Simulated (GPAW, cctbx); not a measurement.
# How far are the atoms of Ca3GeN from free atoms?

Question: by how much does bonding change the X-ray structure factors of Ca3GeN, and what does a routine refinement make of it?

The structure was built from the perovskite structure type, with a starting volume within about 10 % of a database entry's, and then relaxed; it need not be the stable form. All numbers below are calculated.

**1. Find the equilibrium geometry**

The density hangs on the geometry, so cell and atoms are relaxed first, with the symmetry held. The cutoff is set higher than for the density because stress converges slowly with plane waves.

Settings: GPAW 26.7.0, PBE, 900 eV, 4×4×4 k-points, Fermi–Dirac width 0.1 eV, BFGS to 0.03 eV/Å.

```text
cell
1.0
     4.891839056    0.000000000    0.000000000
     0.000000000    4.891839056    0.000000000
     0.000000000    0.000000000    4.891839056
Ge N Ca
1 1 3
Direct
0.000000000 0.000000000 0.000000000
0.500000000 0.500000000 0.500000000
0.000000000 0.500000000 0.500000000
0.500000000 0.000000000 0.500000000
0.500000000 0.500000000 0.000000000
```

```console
$ OMP_NUM_THREADS=1 mpirun -n 4 gpaw python run.py > gpaw.log
```

```text
BFGS:    0      -22.737694        0.298911
BFGS:    1      -22.741386        0.280854
BFGS:    2      -22.767172        0.016805
cell  4.8232 4.8232 4.8232  90.00 90.00 90.00
volume 112.201 A^3, largest force 0.000 eV/A, largest stress 0.12 GPa
```

After 2 steps the volume has changed by -4.2 % and the energy by -0.029 eV; the largest stress left is 0.12 GPa. It took 25 s on 4 cores of Arm Neoverse V2 (shared host), peak memory 0.92 GiB.

Relaxed structure: Pm-3m (no. 221), a = 4.8232 Å, b = 4.8232 Å, c = 4.8232 Å, α = 90.00°, β = 90.00°, γ = 90.00°.

```
atom  mult.    x    y    z
 Ge1      1    0    0    0
 Ca1      3    0  1/2  1/2
  N1      1  1/2  1/2  1/2
```

**2. Density and charge transfer**

X-rays see the whole electron density, so the PAW density is rebuilt with its core regions. Subtracting spherical free atoms from the same code cancels the cores and leaves the deformation density Δρ, the part due to bonding.

Settings: PBE, 550 eV, 5×5×5 k-points, Fermi–Dirac width 0.1 eV; primitive cell of 5 atoms.

```console
$ OMP_NUM_THREADS=1 mpirun -n 4 gpaw python run.py > gpaw.log
```

```text
|iter:   1|       0s |  -25.471406 | +0.28 |       |
|iter:   2|       0s |  -24.548105 | -1.09 | -1.05 |
|iter:   3|       1s |  -22.523133 | -0.31 | -1.11 |
...
|iter:   9|       3s |  -22.361477c| -5.33 | -3.32 |
|iter:  10|       3s |  -22.361444c| -6.14 | -3.87 |
|iter:  11|       4s |  -22.361442c| -7.46c| -4.74c|
```

```text
grid (54, 54, 54)  electrons 99.000  moved by bonding 1.183 e
deformation density beyond 0.5 A of the nuclei: max 0.121, min -0.036 e/A^3
atom        x       y       z   Voronoi charge  moment
Ge1    0.0000  0.0000  0.0000     -0.193       0.00
Ca2    0.0000  0.5000  0.5000      0.278       0.00
Ca3    0.5000  0.0000  0.5000      0.278       0.00
Ca4    0.5000  0.5000  0.0000      0.278       0.00
N 5    0.5000  0.5000  0.5000     -0.640       0.00
mean inner potential of superposed free atoms 16.038 V
total magnetic moment 0.000 muB
```

Deformation density in a plane through the shortest contact of the Ca atom at the origin, in 0.01 e/Å³ (clipped at ±99); x from -1.6 to 4.0 Å, y from 2.4 down to -2.4 Å:

```text
 -1   1   2   2   1   1   2   2   0  -1  -2  -3  -2   0   1   2
 -2   0   1   1   2   2   1   0  -1  -2  -3  -3  -3  -2   0   1
 -2  -2  -1  -1   0   0  -1  -1  -2  -2  -2  -2  -2  -2  -2  -1
  1  -2  -2  -2  -1  -1  -2  -2  -1   1   3   3   2   0  -2  -2
  5   1  -2  -1   3   1  -2  -1   2   7  10  10   9   4   0  -2
 10   3   0   4   .   0   2   1   6  10  11   .  11  10   3   0
 11   5   3   7   .   .   7   3   8  11   .   .  11  11   5   3
 10   3   0   4   .   0   2   1   6  10  11   .  11  10   3   0
  5   1  -2  -1   3   1  -2  -1   2   7  10  10   9   4   0  -2
  1  -2  -2  -2  -1  -1  -2  -2  -1   1   3   3   2   0  -2  -2
 -2  -2  -1  -1   0   0  -1  -1  -2  -2  -2  -2  -2  -2  -2  -1
 -2   0   1   1   2   2   1   0  -1  -2  -3  -3  -3  -2   0   1
 -1   1   2   2   1   1   2   2   0  -1  -2  -3  -2   0   1   2
```

Atoms in or within 0.15 Å of the plane: Ca (0.0, 0.0), N (2.4, 0.0) Å. Dots mark points within about 0.45 Å of a nucleus; large values next to them are atomic features.

N gains most (-0.64 e) and Ca loses most (+0.28 e), as electronegativity suggests. Such charges fall far short of formal ones, since overlapping free atoms already put density on their neighbours. Along the shortest contact from the Ca atom at the map's origin, Ca–N at 2.41 Å, Δρ is +0.05 e/Å³ at the midpoint and highest, +0.11, 1.85 Å from Ca (points within 0.5 Å of a nucleus left out): little sits at the middle, as in a polar contact, whose build-up shifts to the more electronegative atom. Point values carry grid noise of about 0.01 e/Å³. The run needed 11 iterations, 7.6 s.

**3. Structure factors**

The Fourier components of Δρ, added to those of the free atoms, give the static X-ray structure factors; the Mott–Bethe relation turns them into the Fourier components V of the potential that fast electrons feel.

```text
static structure factors of the conventional cell: F in electrons, V (Mott-Bethe) in volts
   h  k  l      d  |F| table  |F| free   |F| DFT   change   |V| free  |V| DFT  change %
   0  1  0  4.8232     6.066     6.045     5.614   -0.430     0.993    0.584    -41.2
   0  1  1  3.4105    17.248    17.221    17.765    0.544     0.846    0.587    -30.6
   1  1  1  2.7847    66.047    66.102    65.922   -0.181     5.986    6.043      1.0
   0  2  0  2.4116    72.043    72.019    72.409    0.390     6.410    6.317     -1.4
   0  2  1  2.1570     6.909     6.883     6.564   -0.319     0.358    0.297    -16.9
   1  2  1  1.9691    14.581    14.517    14.380   -0.137     0.710    0.732      3.1
   0  2  2  1.7053    61.276    61.221    61.238    0.017     4.488    4.486     -0.0
   1  2  2  1.6077     7.243     7.150     7.181    0.031     0.227    0.230      1.4
   0  3  0  1.6077     7.243     7.150     7.207    0.057     0.227    0.233      2.6
   0  3  1  1.5252    13.137    13.048    12.966   -0.082     0.566    0.573      1.4
   1  3  1  1.4542    50.109    50.069    50.120    0.051     3.018    3.013     -0.1
   2  2  2  1.3923    54.171    54.147    54.071   -0.076     3.552    3.558      0.2
   0  3  2  1.3377     7.137     7.047     7.115    0.068     0.150    0.155      3.3
   1  3  2  1.2891    12.011    11.937    11.910   -0.027     0.479    0.481      0.4
```

The largest X-ray change is +0.54 e on 011, 3.2 % of |F|. For electrons V goes as (Z − F)/g², so a change of F counts against Z − F, which is small at low angle and wherever the atoms' terms cancel: |V| of 010 moves by -41.2 % (0.99 to 0.58 V) against -7.1 % in |F|. The last three rows change by 0.08 e or less, against 0.54 e at the top: the effect is concentrated at low angle. The tabulated Hartree–Fock atoms differ from the free DFT atoms by up to 0.09 e, so the choice of reference atom matters too.

**4. Refining ordinary atoms against data with bonding**

Routine crystallography fits spherical atoms. To see the bias, intensities are simulated from tabulated atoms plus the DFT change ΔF, so that bonding alone can misfit (3790 reflections of the full sphere, merged to the counts below, to 0.5 Å, 1 % proportional noise plus counting noise, assumed isotropic U as listed, Δρ smeared by the mean U) and refined with cctbx over different ranges.

```csv
range,data,R1,GooF,U Ge1 (true 0.0074),U Ca1 (true 0.0087),U N1 (true 0.0115),largest shift (Å),"Δρ max, min (e/Å³)"
all data,129,0.0037,1.73,0.0074,0.0087,0.0116,0.0000,"0.16, -0.09"
"low resolution, d > 0.84",34,0.0040,2.93,0.0075,0.0089,0.0117,0.0000,"0.12, -0.07"
"high order, d < 0.75",81,0.0037,1.08,0.0074,0.0087,0.0115,0.0000,"0.08, -0.08"
"occupancies free, d > 0.7",54,0.0035,2.03,0.0074,0.0087,0.0135,0.0000,"0.09, -0.06"
```

With all data GooF is 1.73, so the misfit of spherical atoms stands above the noise; the top residual peak lies 0.54 Å from N and 2.15 Å from Ca. No U is off by more than 3 s.u. at low resolution. Symmetry fixes every coordinate, so the shifts are zero by construction. With Ge1 held at 1 and the scale free, the other occupancies refine to Ca1 0.999(0.002) and N1 1.042(0.009), on sites that are all full: they absorb part of the misfit, and only ratios to the fixed site mean anything.

**5. Answer**

Bonding moves 1.18 e in the primitive cell of Ca3GeN and changes the structure factors of the conventional cell in the table above by at most 0.54 e (011, 3.2 %), and among reflections above 2 % of the strongest by up to 7.1 % (010). The shortest bond, Ca–N, has Δρ = +0.05 e/Å³ at its midpoint, low for a shared bond; with the charge transfer this is a polar contact. With all data GooF is 1.73, so the misfit of spherical atoms stands above the noise. Limits: static density, frozen cores, no spin–orbit coupling.

[Outputs are excerpts: Python notices, other lines and further rows are left out; steps that failed or that the build refused (PBEsol, TPSS) are not shown.]

[Logs are printed without paths, hosts, clocks, repeated set-up lines and the standing remarks that a program may print on its own settings, such as how far it seeks lower states.]
